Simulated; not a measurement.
Records of electronic-structure calculations.

**The 1T-SnS2 bilayer (AA) between two gates**

The cell holds 6 atoms: 4 S and 2 Sn. Its edges and angles: a = 3.622 Å, b = 3.622 Å, c = 45.136 Å, α = 90.0°, β = 90.0°, γ = 120.0°. Regions: layer 1: 1T-SnS2, 3 atoms (2 S and 1 Sn); layer 2: 1T-SnS2, 3 atoms (2 S and 1 Sn). Vacuum lies along c.

```xyz
6
Lattice="3.6222 0.0000 0.0000 -1.8111 3.1370 0.0000 0.0000 0.0000 45.1359" Properties=species:S:1:pos:R:3
S     1.8111    1.0457   18.3000
Sn    0.0000    0.0000   19.7784
S     0.0000    2.0913   21.2558
S     1.8111    1.0457   23.8801
Sn    0.0000    0.0000   25.3575
S     0.0000    2.0913   26.8359
```

```
method                                        : plane-wave DFT, PBEsol-D3(BJ), built-in PAW (and 1 further level or step)
program                                       : unnamed code
settings of one run                           : cutoff 420 eV, 48×48×1 k-mesh, Fermi-Dirac occupations, smearing width 0.02585 eV, 2 layers, stack 1T-SnS2 bilayer (AA), gates two, alike, added electrons 0, PAW set soft 2, distance from the layer to a gate 6 Å
cost                                          : 11 runs, 26 min in all on 4 threads of Arm Neoverse V1, shared host (the runs of this entry)
notes                                         : The program’s warnings: xc potential rough in thin density. Spin-orbit coupling is left out, which matters for the bands of elements this heavy.
gap with uncharged gates                      : 1.44 eV
gate voltage at 10×10¹³ holes per cm²         : -5.35 V
gate voltage at 10×10¹³ electrons per cm²     : +5.33 V
total capacitance near 6.5×10¹³ holes per cm² : 3.44 µF/cm²
```

Putting 10×10¹³ holes per cm² on the layer takes -5.35 V on the gates; how far the Fermi level moves against the bands is taken for single layers without spin and with an even electron count alone. Between the first holes and the first electrons the voltage runs over 2.28 V: the drop across the plates for that charge, plus the way of the Fermi level through the region of the 1.44 eV gap. The zero of the voltage lies where the smearing puts the uncharged Fermi level.

[Logs are printed without paths, hosts, clocks, repeated set-up lines and the standing remarks that a program may print on its own settings, such as how far it seeks lower states.]

[Hosts, paths, dates, database ids (printed as entryN), source tags and the programs' standing remarks are cut or masked in the printed files.]

[Maps of the electrostatic potential energy from the program leave out the sawtooth potential of an applied field or a dipole correction, so their vacuum need not be flat; planar profiles and work functions include it.]
